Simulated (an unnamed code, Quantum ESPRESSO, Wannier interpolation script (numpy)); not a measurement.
# Turning the moments of 1 ML Ni on Pt(111), fcc site, 1 substrate layers

The moments of 1 ML Ni on Pt(111), fcc site, 1 substrate layers are set along different axes. Does the Hall vector follow them, and does its size change?

Main program and level: unnamed code; PBE, plane waves, spinors with spin–orbit coupling; Wannier interpolation.

## 1. The structure

The cell holds 2 atoms: 1 Pt and 1 Ni. Cell: a = 2.773 Å, b = 2.773 Å, c = 16.082 Å, α = 90.0°, β = 90.0°, γ = 120.0°. pseudomorphic film on a typed substrate lattice, hard-sphere layer spacings, unrelaxed, 14 A of vacuum. Vacuum lies along c.

 

## 2. The state with spin–orbit coupling, the unnamed code

Anomalous and spin Hall currents need spin–orbit coupling here, so the states are spinors from the start. The run fixes the density and the energy scale for the windows of the Wannier step. With the coupling on, the direction of the moments lowers the symmetry and decides which components may be finite. A path through the zone is solved too, as a test for the model.

Starting order: parallel moments, majority spin along (0.00, 0.00, 1.00).

The input, input.yaml:

```yaml
crystal:
  lattice:
    - [2.773131, 0.0, 0.0]
    - [-1.386566, 2.401602, 0.0]
    - [0.0, 0.0, 16.082169]
  atoms:
    - { symbol: Pt, position: [0.0, 0.0, 0.435265] }
    - { symbol: Ni, position: [0.666667, 0.333333, 0.564735], spin: 1.0, spin_axis: [0.0, 0.0, 1.0] }
kpoints:
  mp_grid: { grid: [9, 9, 1] }
  band_path:
    path:
      - [0.0, 0.0, 0.0]
      - [0.4999999692, -7.91e-08, 0.0]
      - [0.3333333128, 0.3333332748, 0.0]
      - [0.0, 0.0, 0.0]
    npoints: 15
scf:
  occupations: { method: fermi_dirac, width: 0.05 }
  n_extra_bands: 18
  max_iter: 120
hamiltonian:
  xc: pbe
  pseudopotentials: { kind: nc_fr }
magnetization:
  noncollinear: true
  spin_orbit: true
basis:
  ecutwfc: 1070.0
output:
  write_bands: true
  eigenvalues: true
checkpoint:
  write: ck
```

Run with:

```sh
$ dft run input.yaml --threads 2 --pin off --max-ram 6144MiB --backend cpu --events-out ev --progress --plain --runs-dir out
```

Numbers of over 12 decimals in the logs are rounded to 6 here.

The log of the run:

```text
[...]
k-point 0: bands = [... 32 lower, 0.2733, 0.4300, 0.7227, 0.7440, 0.8219, 1.1075, 1.4549, 1.6895, ... 14 higher]
  k-point 1: bands = [... 32 lower, 0.2121, 0.4519, 0.6631, 0.7692, 0.9268, 0.9937, 1.2029, 1.5888, ... 14 higher]
  k-point 2: bands = [... 32 lower, 0.2569, 0.3226, 0.7331, 0.8547, 0.9479, 1.3955, 1.6335, 1.8082, ... 14 higher]
  k-point 18: bands = [... 32 lower, 0.6315, 0.9777, 1.3103, 1.3735, 5.4712, 5.6885, 6.5337, 6.6624, ... 14 higher]
[key lines of the parts left out:]
SCF converged after 28 iterations
Magnetization: |M| = 1.0777 μB,  M = (+0.0000, -0.0000, +1.0777) μB
Free energy (F): -8123.376042 eV
Fermi energy:    1.374856 eV
```

Elapsed: 2.6 min, on 2 threads of Arm Neoverse V2, shared host; peak memory 1.4 GiB.

Numbers from this step:

```
Fermi energy  : 1.375 eV
magnetization : 1.078 μB
```

The run ends ferromagnetic, in the typed pattern.

The cutoff lies under the one recommended for these potentials, to save time; total energies need not be converged at it.

## 3. The Wannier set

The dense sums are done on a tight-binding model made from this coarse mesh. The frozen window covers the Fermi energy, where the model has to be best; the outer window reaches high to give the trial orbitals states to project on.

Trial orbitals: Pt 6s, Pt 6p, Pt 5d, Ni 4s, Ni 4p and Ni 3d (36 spinor functions). The windows are counted from the Fermi energy of the run before: outer to 38.0 eV above it, frozen to 3.0 eV.

input.yaml, the sections that differ from step 2:

```yaml
kpoints:
  mp_grid: { grid: [9, 9, 1] }
checkpoint:
  read: ck
  post_process_only: true
output:
  wannier:
    kmesh: [6, 6, 1]
    projections:
      - { species: Pt, l: s, shell: 6 }
      - { species: Pt, l: p, shell: 6 }
      - { species: Pt, l: d, shell: 5 }
      - { species: Ni, l: s, shell: 4 }
      - { species: Ni, l: p, shell: 4 }
      - { species: Ni, l: d, shell: 3 }
    seedname: w
    disentanglement:
      window: [-6.78, 39.37]
      frozen_window: [-6.78, 4.37]
      conv_tol: 1.0e-07
      mix: 1.0
    minimise: true
    conv_tol: 1.0e-05
    max_iter: 1500
    write_tb: true
    ahc: { kmesh: [18, 18, 1], sigma_tolerance_s_per_cm: 50.0 }
# crystal, scf, hamiltonian, magnetization, basis: as in step 2
```

The log of the run:

```text
[...]
Pt: the file doesn't list 6p, so it is added from the neutral free atom
Ni: the file doesn't list 4p, so it is added from the neutral free atom
[...]
Crystal: 2 atoms, lattice volume = 107.107 Å³
Basis set: ecut = 1070 eV, 8599 PW (Γ)
Bands: 54, of which v1, the nominal top of the filled ones, is band 36 counted from 1 (35 counted from 0)
Symmetry: 3 space group operations + 3 with time reversal
[...]
WARN: <dir> 28 periodic images of 28 elements of H(R) lie 4.88e-4 to 1.95e-3 Å beyond their element's nearest image, near the 9.77e-4 Å window within which an element is shared among its images; whether they share it moves the interpolated H(k) by 2.6e-3 eV (Frobenius norm, root mean square over the Brillouin zone); at the model's own mesh points H(k) does not change
[key lines of the parts left out:]
Magnetization: |M| = 1.0777 μB,  M = (+0.0000, -0.0000, +1.0777) μB
Free energy (F): -8123.376042 eV
Fermi energy:    1.374856 eV
```

It took 8.9 min on 2 threads; peak memory 2.8 GiB; 18 min of CPU time.

Read from the output:

```
gauge-invariant spread                         : 27.28 Å²
total spread                                   : 33.79 Å²
line searches of the spread                    : 111
subspace iterations                            : 1083
mean miss of frozen states between mesh points : 0.01455 eV
```

The run warns that some states missed the solver's threshold; the test on the path below shows whether that reached the model.

## 4. Berry-phase sums

The Berry curvature peaks sharply where spin–orbit coupling splits states near the Fermi energy, so the sum is repeated on finer meshes, and a temperature smooths the occupation step.

A script picks the subspace from the projections, lowers the spread by a short descent, and takes spin and orbital operators from the orthonormalised projections. Pairs of states closer than 0.02 eV are damped in the spin and orbital sums (the key broadening serves the optics alone). Meshes are rounded to multiples of the Wannier mesh, and the results are averaged over the point group, which imposes its zeros and equalities. The tops of the windows are set anew from the energies on the Wannier mesh. The cell holds 16.1 Å along the normal, vacuum included. Logs give S/cm of that cell; tables and results give the sheet's conductance, and components with a current or field along the normal have no meaning. The axis is that of the majority spin, which the programs print as a positive magnetization.

The input, berry.in:

```
seed = w
model = projections
fermi_energy = 1.37486
temperature = 300
threads = 2
electrons = 20
moments = 0.000 0.000 0.190  0.000 -0.000 0.869
meshes = 66 66 1  144 144 1  216 216 1
reduce_mesh = true
outer_window = -6.78 39.30
frozen_window = -6.78 4.37
subspace_iterations = 15
spread_steps = 150
start = atomic
broadening = 0.05
plane = -0.5 -0.5 -0.0  1 0 0  0 1 0
plane_points = 61
node_window = 0.2
node_mesh = 14
tight_binding_limit = true
bands_file = bands.tsv
path = 0 0 0  0.49999997 -7.91e-08 0  0.33333331 0.33333327 0  0 0 0
check_window = 1.5
```

Run with:

```sh
$ python berry.py berry.in
```

The log of the run:

```text
Wannier interpolation of Berry-phase quantities

 bands 172, functions 36, k-points 36 (6 6 1), neighbours 8
 states in the outer window: 120 to 154; frozen: 20 to 26
 subspace: Omega_I = 27.2581 A^2 after 15 iterations; least singular value of the projections 6.92e-02; spread descent 150 steps; share on the trial orbitals 0.9651
 total spread 34.4250 A^2
   n      centre (A)                     spread (A^2)
   1   -0.0561   -0.0344    7.2344     0.8755
   2   -0.0526   -0.0391    7.2253     0.8725
   3   -0.1297   -0.1061    5.9179     1.3342
   4   -0.1300   -0.1607    5.9430     1.3428
   5    0.3608    0.0688    6.6327     1.1567
   6    0.3777    0.0663    6.6280     1.1721
[...]
sums are averaged over 6 operations of the point group (3 with time reversal)
 Fermi level of the model for 20 electrons at 300 K: 1.3837 eV (+9 meV from the typed one)

 bands on the path within 1.5 eV of the Fermi level: miss against the run's own, r.m.s. 9.8 meV, largest 130 meV (931 levels)
 model ready after 16 s

 anomalous Hall conductivity at the Fermi level (S/cm)
   mesh            T = 0: yz          zx          xy    |  T: yz          zx          xy       seconds   points summed
   66   66    1          0.0         0.0       368.3  |         0.0         0.0       366.1       5.3      4356
  144  144    1          0.0         0.0       402.4  |         0.0         0.0       361.9       4.9      3924
  216  216    1          0.0         0.0       399.4  |         0.0         0.0       360.9      10.2      8460
 mesh 66 66 1: spin Hall z:xy x:yz y:zx     433.6      13.3      25.9; orbital    1048.3    -305.3     330.7; Nernst   0.000   0.000  -1.616
 mesh 144 144 1: spin Hall z:xy x:yz y:zx     433.5      12.8      25.3; orbital    1041.5    -305.2     330.4; Nernst   0.000   0.000  -1.595
 mesh 216 216 1: spin Hall z:xy x:yz y:zx     433.6      12.8      25.1; orbital    1041.4    -305.2     331.3; Nernst   0.000   0.000  -1.590
 without the off-diagonal position elements, mesh 144 144 1, at T:         0.0         0.0       363.2
 largest part removed by the averaging on the shifted mesh 66 66 1 (noise of model and mesh): ahc 1, shc 8, ohc 13

 at the Fermi level, T = 300 K: states below 20.000, density of states 2.824 /eV a cell
 anomalous Nernst conductivity yz zx xy (A/(m K)):     0.000     0.000    -1.590
 plasma energies xx yy zz (eV):    3.111    3.111    0.000
 spin moment of the model (muB):    0.000    0.000    1.127
 orbital moment about the atoms (muB):   0.0000   0.0000   0.1521
 spin Hall conductivity ((hbar/e) S/cm); rows current, columns field
   x      -100.2        0.0        0.0
             0.0      100.2       12.8
             0.0      -25.1        0.0
   y         0.0      100.2      -12.8
           100.2        0.0        0.0
            25.1        0.0        0.0
   z         0.0      433.6        0.0
          -433.6        0.0        0.0
             0.0        0.0        0.0
 orbital (atom-centred) Hall conductivity ((hbar/e) S/cm); rows current, columns field
   x       -89.3        0.0        0.0
             0.0       89.3     -305.2
             0.0     -331.3        0.0
   y         0.0       89.3      305.2
            89.3        0.0        0.0
           331.3        0.0        0.0
   z         0.0     1041.4        0.0
         -1041.4        0.0        0.0
             0.0        0.0        0.0
 Berry curvature dipole D_ab:   0.0000   0.0098   0.0000  -0.0098   0.0000   0.0000   0.0000   0.0000   0.0000

[...]
curvature map on 61 x 61 points: largest |Omega| x y z (A^2)       17.1       15.7      203.6

 touching points of neighbouring bands within 0.2 eV: 0 found (0 s; the search isn't exhaustive)
    k (fractional)              lower band  E-EF (eV)  Chern number

 done after 43 s
```

Wall time 44 s (2 threads); peak memory 0.67 GiB.

The model follows the run's bands within 1.5 eV of the Fermi energy to 9.8 meV r.m.s. and 130 meV at worst, inside the 50 and 400 meV that were set as limits.

On the meshes from coarse to fine the Hall conductance at 300 K reads 1.520, 1.502 and 1.498 e²/h. The last step changes it by under 1 %, so at the Fermi energy the sum has settled for this model.

On the meshes from coarse to fine the spin Hall component z:xy at 300 K reads 1.800, 1.800 and 1.800 (hbar/e) e²/h. The last step changes it by under 1 %, so at the Fermi energy the sum has settled for this model.

T = 300 K, mesh [216, 216, 1]. The anomalous Hall conductivity, xy by shift of the Fermi energy, zero at the neutral filling:

| shift of the Fermi energy (eV) | anomalous Hall conductivity, xy (e²/h) |
| --- | --- |
| -1.50 | -1.64 |
| -1.40 | -0.536 |
| -1.35 | -0.696 |
| -1.25 | -0.256 |
| -1.20 | -0.78 |
| -1.10 | -3.85 |
| -1.00 | -3.39 |
| -0.95 | -1.78 |
| -0.85 | 1.43 |
| -0.75 | -0.608 |
| -0.70 | -1.87 |
| -0.60 | -2.11 |
| -0.55 | -2.80 |
| -0.45 | -3.20 |
| -0.35 | -1.60 |
| -0.30 | -1.45 |
| -0.20 | -1.34 |
| -0.10 | 0.081 |
| -0.05 | 0.902 |
| 0.00 | 1.50 |
| 0.05 | 1.81 |
| 0.10 | 1.78 |
| 0.20 | 2.06 |
| 0.30 | 0.986 |
| 0.35 | 0.481 |
| 0.45 | 0.159 |
| 0.55 | 0.337 |
| 0.60 | 0.454 |
| 0.70 | 0.53 |
| 0.75 | 0.516 |
| 0.85 | 0.445 |
| 0.95 | 0.323 |
| 1.00 | 0.237 |
| 1.10 | 0.153 |
| 1.20 | -0.058 |
| 1.25 | -0.132 |
| 1.35 | -0.099 |
| 1.40 | -0.069 |
| 1.50 | -0.039 |

T = 300 K, mesh [216, 216, 1]. The spin Hall conductivity, z:xy by shift of the Fermi energy, zero at the neutral filling:

| shift of the Fermi energy (eV) | spin Hall conductivity, z:xy ((hbar/e) e²/h) |
| --- | --- |
| -1.50 | 0.589 |
| -1.40 | 0.186 |
| -1.35 | -0.015 |
| -1.25 | -0.468 |
| -1.20 | -0.352 |
| -1.10 | -0.789 |
| -1.00 | -1.00 |
| -0.95 | -0.555 |
| -0.85 | 0.497 |
| -0.75 | 1.67 |
| -0.70 | 1.93 |
| -0.60 | 0.798 |
| -0.55 | 0.255 |
| -0.45 | 0.474 |
| -0.35 | 0.908 |
| -0.30 | 0.978 |
| -0.20 | 1.53 |
| -0.10 | 1.66 |
| -0.05 | 1.75 |
| 0.00 | 1.8 |
| 0.05 | 1.82 |
| 0.10 | 2.00 |
| 0.20 | 2.59 |
| 0.30 | 2.13 |
| 0.35 | 1.97 |
| 0.45 | 1.82 |
| 0.55 | 1.59 |
| 0.60 | 1.46 |
| 0.70 | 1.14 |
| 0.75 | 0.987 |
| 0.85 | 0.726 |
| 0.95 | 0.523 |
| 1.00 | 0.438 |
| 1.10 | 0.331 |
| 1.20 | 0.335 |
| 1.25 | 0.375 |
| 1.35 | 0.42 |
| 1.40 | 0.421 |
| 1.50 | 0.413 |

## 5. The state with spin–orbit coupling, the unnamed code

The moments are set along another axis, and the chain is run anew.

Starting order: parallel moments, majority spin along (1.00, 0.00, 0.00).

input.yaml, the sections that differ from step 3:

```yaml
crystal:
  lattice:
    - [2.773131, 0.0, 0.0]
    - [-1.386566, 2.401602, 0.0]
    - [0.0, 0.0, 16.082169]
  atoms:
    - { symbol: Pt, position: [0.0, 0.0, 0.435265] }
    - { symbol: Ni, position: [0.666667, 0.333333, 0.564735], spin: 1.0, spin_axis: [1.0, 0.0, 0.0] }
kpoints:
  mp_grid: { grid: [9, 9, 1] }
  band_path:
    path:
      - [0.0, 0.0, 0.0]
      - [0.4999999692, -7.91e-08, 0.0]
      - [0.3333333128, 0.3333332748, 0.0]
      - [0.0, 0.0, 0.0]
    npoints: 15
output:
  write_bands: true
  eigenvalues: true
checkpoint:
  write: ck
# scf, hamiltonian, magnetization, basis: as in step 3
```

Run with:

```sh
$ dft run input.yaml --threads 2 --pin off --max-ram 6144MiB --backend cpu --events-out ev --progress --plain --runs-dir out
```

The log of the run:

```text
[...]
Crystal: 2 atoms, lattice volume = 107.107 Å³
Basis set: ecut = 1070 eV, 8599 PW (Γ)
Bands: 54, of which v1, the nominal top of the filled ones, is band 36 counted from 1 (35 counted from 0)
Symmetry: 2 space group operations
[...]
k-points: 45 of 81
Projection manifold: j_resolved (fully-relativistic pseudo-atomic orbitals)
[...]
k-point 0: bands = [... 32 lower, 0.2359, 0.4638, 0.7159, 0.7223, 0.9388, 0.9454, 1.5934, 1.5946, ... 14 higher]
  k-point 1: bands = [... 32 lower, 0.2309, 0.4463, 0.6274, 0.8152, 0.8343, 1.0228, 1.1929, 1.5810, ... 14 higher]
  k-point 2: bands = [... 32 lower, 0.1799, 0.3129, 0.7238, 0.8906, 0.9620, 1.2975, 1.6451, 1.8189, ... 14 higher]
  k-point 44: bands = [... 32 lower, 0.6447, 1.0419, 1.1745, 1.5935, 2.0920, 2.3995, 3.7627, 4.0123, ... 14 higher]
[key lines of the parts left out:]
SCF converged after 25 iterations
Magnetization: |M| = 1.0794 μB,  M = (+1.0794, +0.0000, -0.0000) μB
Free energy (F): -8123.377805 eV
Fermi energy:    1.370957 eV
```

The job ended after 4.8 min (2 threads; peak memory 1.7 GiB).

Read from the output:

```yaml
fermi_energy: 1.371 eV
magnetization: 1.079 μB
```

The run ends ferromagnetic, in the typed pattern.

[end of part 1 of 2]

[Logs and program files are shortened in this print: banners, set-up blocks, solver, clock and traceback lines can be left out without a mark of their own.]

[Logs are printed without paths, hosts, clocks, repeated set-up lines and the standing remarks that a program may print on its own settings, such as how far it seeks lower states.]

[Hosts, paths, dates, database ids (printed as entryN), source tags and the programs' standing remarks are cut or masked in the printed files.]

[Where a cell is said to come from a database of computed structures, the database is the Materials Project.]

[Lattice constants of own cells that a recipe calls measured were typed without a cited source.]

[This study's Quantum ESPRESSO runs used version 7.5.]
